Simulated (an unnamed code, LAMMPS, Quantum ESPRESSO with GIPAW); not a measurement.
# 29Si and 17O NMR of a model of amorphous hafnium silicate, part 3 of 3

LAMMPS, the unnamed code and Quantum ESPRESSO with GIPAW; PBE.

So far. Step 3 (Electric field gradients): Valence density in the bc plane at fractional x = 0.260, with atoms of Hf and Si and O within 0.2 Å of it. It is the smooth field of the valence electrons, not physical close to the nuclei.

**5. GIPAW: job nmr**

Level of this step: DFT, PBE, plane-wave PAW (pslibrary 1.0.0 recipes), scalar-relativistic, GIPAW shieldings (Quantum ESPRESSO with GIPAW).

Linear response to a magnetic field of long wavelength gives the induced current, and from it the shielding tensor of every atom at once.

nmr.in

```
&inputgipaw
  job = 'nmr'
  prefix = 'x'
  tmp_dir = './tmp/'
  restart_mode = 'from_scratch'
  verbosity = 'low'
  q_gipaw = 0.01
  spline_ps = .true.
  conv_threshold = 1.0d-12
  use_nmr_macroscopic_shape = .false.
  pawproj(1) = .true.
  pawproj(2) = .true.
  pawproj(3) = .true.
/
```

Command:

```bash
$ mpirun -np 4 gipaw.x -in nmr.in > nmr.out
```

Log:

```text
[banner, memory and clock lines left out]
[a note of our patched build left out]

     Parallelizing q-star over 1 images

     IMPORTANT: XC functional enforced from input :
     Exchange-correlation= PBE
                           (   1   4   3   4   0   0   0)
     Any further DFT definition will be discarded
     Please, verify this is what you really want

     Check: negative core charge=   -0.000002
[...]
projs nearly linearly dependent: l=0  n1,n2= 1, 2  s=  0.99147778
[...]
alpha_pv=    123.0583 eV

     spline_ps is .false., expect some extrapolation errors

     q-space interpolation up to    60.00 Rydberg

     GIPAW job: nmr
     NMR macroscopic correction: no
[...]
Computing the magnetic susceptibility     isolve=0    ethr=  0.1000E-11
     Starting from scratch
     k-point #    1 of     4      pool #  1
[...]
End of magnetic susceptibility calculation

     f-sum rule (1st term):
          -195.9828          0.0103          0.0097
             0.0106       -195.9746          0.0061
             0.0099          0.0058       -195.9632

     f-sum rule (2nd term):
            -4.1111         -0.0107         -0.0089
            -0.0113         -4.1260         -0.0066
            -0.0088         -0.0064         -4.1346

     f-sum rule (should be  -200.1164):
          -200.0938         -0.0004          0.0008
            -0.0007       -200.1007         -0.0005
             0.0011         -0.0005       -200.0978

[... susceptibilities left out ...]
     Contributions to the NMR chemical shifts: -------------------------------

     Macroscopic shape contribution in ppm:                    0.00
             0.0000          0.0000          0.0000
             0.0000          0.0000          0.0000
             0.0000          0.0000          0.0000

     Core contribution in ppm:

     Atom  1  Hf  pos: (  0.274951  0.531476  0.769640)  core sigma:        8993.60
     Atom  2  Hf  pos: (  0.405457  0.131262  0.098755)  core sigma:        8993.60
     Atom  3  Hf  pos: (  0.728732  0.884803  0.369634)  core sigma:        8993.60
     Atom  4  Si  pos: (  0.592153  0.590546  0.066551)  core sigma:         837.79
     Atom  5  Si  pos: (  0.456934  0.879800  0.644026)  core sigma:         837.79
     Atom  6  Si  pos: (  0.944595  0.664008  0.822790)  core sigma:         837.79
     Atom  7  Si  pos: (  0.291436  0.214424  0.531878)  core sigma:         837.79
     Atom  8  Si  pos: (  0.115591  0.757183  0.177026)  core sigma:         837.79
     Atom  9  Si  pos: (  0.134933  0.379273  0.201647)  core sigma:         837.79
     Atom 10  Si  pos: (  0.775654  0.251476  0.104333)  core sigma:         837.79
     Atom 11  Si  pos: (  0.938758  0.088147  0.713933)  core sigma:         837.79
     Atom 12  O   pos: (  0.665342  0.095911  0.194636)  core sigma:         271.07
     Atom 13  O   pos: (  0.234083  0.320493  0.029131)  core sigma:         271.07
     Atom 14  O   pos: (  0.484819  0.031114  0.842951)  core sigma:         271.07
     Atom 15  O   pos: (  1.032350  0.518679  0.713175)  core sigma:         271.07
     Atom 16  O   pos: (  0.131956  0.165794  0.647733)  core sigma:         271.07
[...]
Atom 33  O   pos: (  0.441048  0.592049  0.947664)  core sigma:         271.07

     Bare contribution in ppm:

     Atom  1  Hf  pos: (  0.274951  0.531476  0.769640)  bare sigma:          19.75
[...]
Atom  2  Hf  pos: (  0.405457  0.131262  0.098755)  bare sigma:          22.54
[...]
Atom  3  Hf  pos: (  0.728732  0.884803  0.369634)  bare sigma:          23.82
[...]
Atom  4  Si  pos: (  0.592153  0.590546  0.066551)  bare sigma:         -25.21
[...]
Atom  5  Si  pos: (  0.456934  0.879800  0.644026)  bare sigma:         -25.77
[...]
Atom  9  Si  pos: (  0.134933  0.379273  0.201647)  Total sigma:         422.36
[...]
Si      9    anisotropy:    -44.99    eta:    0.8997
[...]
Atom 10  Si  pos: (  0.775654  0.251476  0.104333)  Total sigma:         428.99
[...]
Si     10    anisotropy:     27.18    eta:    0.8526
[...]
Atom 11  Si  pos: (  0.938758  0.088147  0.713933)  Total sigma:         441.80
[...]
Si     11    anisotropy:     72.33    eta:    0.3075
[...]
Atom 12  O   pos: (  0.665342  0.095911  0.194636)  Total sigma:          81.58
[...]
O      12    anisotropy:    101.50    eta:    0.2725
[...]
Atom 13  O   pos: (  0.234083  0.320493  0.029131)  Total sigma:          62.82
[...]
O      13    anisotropy:    134.62    eta:    0.9420
[...]
Atom 14  O   pos: (  0.484819  0.031114  0.842951)  Total sigma:          -2.90
[...]
O      14    anisotropy:    412.94    eta:    0.1932
[...]
Atom 15  O   pos: (  1.032350  0.518679  0.713175)  Total sigma:          51.49
[...]
O      15    anisotropy:    176.98    eta:    0.9946
[...]
Atom 16  O   pos: (  0.131956  0.165794  0.647733)  Total sigma:         201.69
[...]
O      16    anisotropy:     79.95    eta:    0.0929
[...]
Atom 17  O   pos: (  0.933509  0.319069  0.217099)  Total sigma:         201.90
[...]
O      17    anisotropy:     78.09    eta:    0.1466
[...]
Atom 18  O   pos: (  0.826906  0.113908  0.548738)  Total sigma:          83.97
[...]
O      18    anisotropy:    179.66    eta:    0.4092
[...]
Atom 19  O   pos: (  0.959146  0.822179  0.306762)  Total sigma:          76.91
[...]
O      19    anisotropy:    268.23    eta:    0.3699
[...]
Atom 20  O   pos: (  0.424417  0.058271  0.513374)  Total sigma:         194.33
[...]
O      20    anisotropy:     51.27    eta:    0.3711
[...]
Atom 21  O   pos: (  0.307090  0.745860  0.656552)  Total sigma:          39.51
[...]
O      21    anisotropy:    258.99    eta:    0.5466
[...]
Atom 22  O   pos: (  0.621374  0.696794  0.234670)  Total sigma:          94.21
[...]
O      22    anisotropy:    213.20    eta:    0.3286
[...]
Atom 23  O   pos: (  0.611389  0.379855  0.100004)  Total sigma:         173.62
[...]
O      23    anisotropy:     61.85    eta:    0.2751
[...]
Atom 24  O   pos: (  0.939743  0.849923  0.744686)  Total sigma:         205.88
[...]
O      24    anisotropy:     71.08    eta:    0.1669
[...]
Atom 25  O   pos: (  0.240841  0.254855  0.332131)  Total sigma:         185.46
[...]
O      25    anisotropy:     64.92    eta:    0.1134
[...]
Atom 26  O   pos: (  0.164770  0.572809  0.259229)  Total sigma:         196.57
[...]
O      26    anisotropy:     63.93    eta:    0.3772
[...]
Atom 27  O   pos: (  0.089036  0.679483  0.950613)  Total sigma:         167.14
[...]
O      27    anisotropy:     58.13    eta:    0.9856
[...]
Atom 28  O   pos: (  0.264749  0.897157  0.157871)  Total sigma:          18.95
[...]
O      28    anisotropy:    325.31    eta:    0.2838
[...]
Atom 29  O   pos: (  0.626262  0.791478  0.578144)  Total sigma:          38.73
[...]
O      29    anisotropy:    209.52    eta:    0.4079
[...]
Atom 30  O   pos: (  0.869296  0.184634  0.884543)  Total sigma:         210.27
[...]
O      30    anisotropy:     88.64    eta:    0.0344
[...]
Atom 31  O   pos: (  0.382497  0.375121  0.612005)  Total sigma:          47.55
[...]
O      31    anisotropy:    270.01    eta:    0.1509
[...]
Atom 32  O   pos: (  0.765815  0.609465  0.896123)  Total sigma:         201.38
[...]
O      32    anisotropy:     84.50    eta:    0.1258
[...]
Atom 33  O   pos: (  0.441048  0.592049  0.947664)  Total sigma:          87.74
[...]
O      33    anisotropy:    184.91    eta:    0.2449
[...]
```

This build of gipaw.x prints that it isn't audited and that its numbers are no references by themselves.

The f-sum rule, a check on cutoff and mesh, is missed by at most 0.023 electrons on its diagonal, or 6.8e-4 an atom.

**6. NMR parameters atom by atom**

A spectrum shows classes of sites and no single atoms, so each atom is labelled by its neighbours.

Shifts follow from reference lines fitted to measured solids with this functional and these files. 29Si: δ = (307.6 − σ) / 1.246, zero at TMS, fitted to 11 measured sites in Al2Si2O5(OH)4, Al2SiO5, BaSiO3, Li2Si2O5, LiAlSi2O6, Mg3Si4O10(OH)2, Na2Si2O5, SiO2 and SrLi2SiO4 and others, with a scatter of 1.4 ppm (standard error over the points kept). Those crystals were relaxed in atoms and cell by the unnamed code on the PAW set used for this model (soft_1). The σ that goes into the line is σ_iso plus the shape term of a spherical sample, 6.5 ppm here. The silicon line rests on four-coordinate oxides alone. Of the shifts, some of 29Si (fitted from -108.5 to -68 ppm) lie beyond the fitted range, where the error can exceed the scatter.

The shieldings hold no macroscopic shape term. Neighbours count within bond cut-offs, each next neighbour once, also across a shared edge; Qn counts bridges to any network cation, and angles are those at anions between two network cations; modifiers count anions within a fixed reach (Li 2.6, Na and Ca 3.0, Sr 3.2, Ba 3.4, K 3.45 Å to O), and bonds to H stay out of an anion's mean; (×n) marks like atoms. Qn is a tetrahedron with n bridging anions; a number in brackets is a coordination number. C_Q is for 17O and 177Hf.

| atom | surroundings | further | mean bond (Å) | bridge angle (°) | σ_iso (ppm) | span (ppm) | δ_iso (ppm) | C_Q (MHz) | η_Q |
| --- | --- | --- | --- | --- | --- | --- | --- | --- | --- |
| Hf1 | Hf[6] | next 1 Hf, 6 Si (an anion bridges three) (a shared edge) | 2.155 | 128 | 4728 | 810 | - | 2556.4 | 0.91 |
| Hf2 | Hf[6] | next 2 Hf, 6 Si (an anion bridges three) (a shared edge) | 2.209 | 160 | 4997 | 292 | - | 950.7 | 0.31 |
| Hf3 | Hf[5] | next 1 Hf, 5 Si (an anion bridges three) | 2.045 | 139 | 4749 | 632 | - | 3213.4 | 0.70 |
| Si4 | Q4 | next 3 Hf, 2 Si (an anion bridges three) | 1.632 | 154 | 432.8 | 96.0 | -105.7 | - | - |
| Si5 | Q4 | next 3 Hf, 1 Si | 1.639 | 134 | 422.9 | 76.6 | -97.7 | - | - |
| Si6 | Q4 | next 1 Hf, 3 Si (an anion bridges three) (a shared edge) | 1.628 | 145 | 433.9 | 107.3 | -106.6 | - | - |
| Si7 | Q4 | next 2 Hf, 3 Si (an anion bridges three) | 1.634 | 135 | 425.3 | 50.2 | -99.7 | - | - |
| Si8 | Q4 | next 3 Hf, 2 Si (an anion bridges three) | 1.640 | 152 | 437.4 | 62.6 | -109.4 | - | - |
| Si9 | Q4 | next 2 Hf, 3 Si (an anion bridges three) (a shared edge) | 1.648 | 141 | 422.4 | 58.5 | -97.3 | - | - |
| Si10 | Q4 | next 2 Hf, 3 Si (an anion bridges three) (a shared edge) | 1.648 | 157 | 429.0 | 34.9 | -102.6 | - | - |
| Si11 | Q4 | next 1 Hf, 3 Si | 1.634 | 155 | 441.8 | 79.7 | -112.9 | - | - |
| O12 | O on 3 (HfHfSi) | - | 2.024 | - | 81.6 | 110.7 | - | 4.22 | 0.72 |
| O13 | O on 3 (HfHfSi) | - | 2.117 | - | 62.8 | 176.9 | - | 3.38 | 0.85 |
| O14 | bridging Hf-O-Si | - | 1.791 | 160 | -2.9 | 439.5 | - | -3.80 | 0.23 |
| O15 | bridging Hf-O-Si | - | 1.827 | 104 | 51.5 | 235.6 | - | -2.98 | 0.39 |
| O16 | bridging Si-O-Si | - | 1.631 | 156 | 201.7 | 82.4 | - | -6.51 | 0.10 |
| O17 | bridging Si-O-Si | - | 1.641 | 149 | 201.9 | 81.9 | - | -6.80 | 0.12 |
| O18 | bridging Hf-O-Si | - | 1.833 | 126 | 84.0 | 204.2 | - | -3.99 | 0.35 |
| O19 | bridging Hf-O-Si | - | 1.789 | 161 | 76.9 | 301.3 | - | -4.31 | 0.27 |
| O20 | bridging Si-O-Si | - | 1.661 | 125 | 194.3 | 57.6 | - | -4.77 | 0.98 |
| O21 | bridging Hf-O-Si | - | 1.776 | 135 | 39.5 | 306.2 | - | -3.49 | 0.18 |
| O22 | bridging Hf-O-Si | - | 1.817 | 153 | 94.2 | 236.6 | - | -3.75 | 0.30 |
| O23 | O on 3 (HfSiSi) | - | 1.980 | - | 173.6 | 67.5 | - | 4.89 | 0.89 |
| O24 | bridging Si-O-Si | - | 1.619 | 172 | 205.9 | 75.0 | - | -6.86 | 0.16 |
| O25 | O on 3 (HfSiSi) | - | 1.940 | - | 185.5 | 67.4 | - | -5.34 | 0.79 |
| O26 | bridging Si-O-Si | - | 1.641 | 134 | 196.6 | 72.0 | - | -6.39 | 0.29 |
| O27 | O on 3 (HfSiSi) | - | 1.910 | - | 167.1 | 77.2 | - | -5.11 | 0.71 |
| O28 | bridging Hf-O-Si | - | 1.794 | 161 | 18.9 | 356.1 | - | -4.62 | 0.50 |
| O29 | bridging Hf-O-Si | - | 1.802 | 117 | 38.7 | 238.0 | - | -3.71 | 0.64 |
| O30 | bridging Si-O-Si | - | 1.635 | 165 | 210.3 | 89.7 | - | -7.06 | 0.06 |
| O31 | bridging Hf-O-Si | - | 1.785 | 124 | 47.6 | 283.6 | - | -3.18 | 0.08 |
| O32 | bridging Si-O-Si | - | 1.612 | 159 | 201.4 | 88.0 | - | -6.22 | 0.07 |
| O33 | bridging Hf-O-Si | - | 1.798 | 150 | 87.7 | 200.0 | - | -4.09 | 0.06 |

Gathered by surroundings (P_Q = |C_Q| (1 + η²/3)^½):

| nucleus | surroundings | atoms | scale | mean (ppm) | range (ppm) | mean P_Q (MHz) |
| --- | --- | --- | --- | --- | --- | --- |
| 29Si | Q4 | 8 | δ_iso | -104.0 | -112.9 to -97.3 | - |
| 17O | bridging Hf-O-Si | 10 | σ_iso | 53.6 | -2.9 to 94.2 | 3.87 |
| 17O | O on 3 (HfHfSi) | 2 | σ_iso | 72.2 | 62.8 to 81.6 | 4.16 |
| 17O | O on 3 (HfSiSi) | 3 | σ_iso | 175.4 | 167.1 to 185.5 | 5.63 |
| 17O | bridging Si-O-Si | 7 | σ_iso | 201.7 | 194.3 to 210.3 | 6.50 |
| 177Hf | Hf[5] | 1 | σ_iso | 4749 | - | 3467.61 |
| 177Hf | Hf[6] | 2 | σ_iso | 4862 | 4728 to 4997 | 1927.99 |

Simulated spectrum: 29Si MAS at 15 kHz, 23.5 T (198.9 MHz), lines broadened by 4 ppm; rigid lattice, with dipolar and J couplings left out.

δ (ppm), intensity and a bar:
```
      0.3       0.00 
     -5.7       0.00 
    -11.8       0.00 
    -17.8       0.00 
    -23.9       0.00 
    -29.9       0.02 #
    -36.0       0.01 
    -42.0       0.00 
    -48.1       0.00 
    -54.1       0.00 
    -60.2       0.00 
    -66.2       0.00 
    -72.3       0.00 
    -78.3       0.00 
    -84.4       0.01 
    -90.4       0.02 #
    -96.5       0.73 ######################
    -98.0       1.00 ##############################
   -102.5       0.65 ###################
   -106.1       0.87 ##########################
   -108.6       0.67 ####################
   -114.6       0.25 ########
   -120.7       0.01 
   -126.7       0.00 
   -132.8       0.00 
   -138.8       0.00 
   -144.9       0.00 
   -151.0       0.00 
   -157.0       0.00 
   -163.1       0.00 
   -169.1       0.00 
   -175.2       0.00 
   -181.2       0.02 #
   -187.3       0.01 
   -193.3       0.00 
   -199.4       0.00 
   -205.4       0.00 
   -211.0       0.00
```

Well-separated maxima, weaker and overlapping ones left out (ppm: height): -98.0: 1.00, -106.1: 0.87. Spinning sidebands lie 75 ppm apart.

**7. Results**

- non-bridging anions per network cation: 0.00
- 29Si in Q4: 8 atoms, mean δ_iso -104.0 ppm
- 17O, bridging Hf-O-Si: 10 atoms, mean σ_iso 53.6 ppm, mean P_Q 3.87 MHz
- 17O, O on 3 (HfHfSi): 2 atoms, mean σ_iso 72.2 ppm, mean P_Q 4.16 MHz
- 17O, O on 3 (HfSiSi): 3 atoms, mean σ_iso 175.4 ppm, mean P_Q 5.63 MHz
- 17O, bridging Si-O-Si: 7 atoms, mean σ_iso 201.7 ppm, mean P_Q 6.50 MHz
- 177Hf, Hf with 5 neighbours: 1 atom, mean σ_iso 4749 ppm, mean P_Q 3467.61 MHz
- 177Hf, Hf with 6 neighbours: 2 atoms, mean σ_iso 4862 ppm, mean P_Q 1927.99 MHz

In words: The 33 atoms fall into 7 classes of surroundings; 29Si covers δ_iso -112.9 to -97.3 ppm over Q4. The cell grew by 10.3 % in volume. The shares of structural units belong to this one small cell, cooled at 100 K/ps, and are not those of a real glass. The swapped cations sit on sites inherited from the quenched model, so the network has not adjusted to them beyond a local relaxation. In tests on four oxide crystals this set-up gave field gradients 4 to 9 % above those of a second PAW code at oxygen, and 6 % below at Al in corundum. Spin-orbit coupling is missing, which matters for the heavy atoms and their light neighbours. Semilocal functionals place the empty d states of Hf too low, which deshields neighbouring O and F too much. The k mesh (2×2×2, shifted) is coarse and was not converged for this cell.

[Banner, clock, file and message-heading lines were taken out of the pw.x and gipaw.x logs.]

[Logs are printed without paths, hosts, clocks, repeated set-up lines and the standing remarks that a program may print on its own settings, such as how far it seeks lower states.]

[Hosts, paths, dates, database ids (printed as entryN), source tags and the programs' standing remarks are cut or masked in the printed files.]

[Where a shifted k mesh is named, it is that of the shielding runs; field gradients and relaxations by the unnamed code can have run on the unshifted mesh.]

[This study's Quantum ESPRESSO runs used a patched development version (8.0dev).]
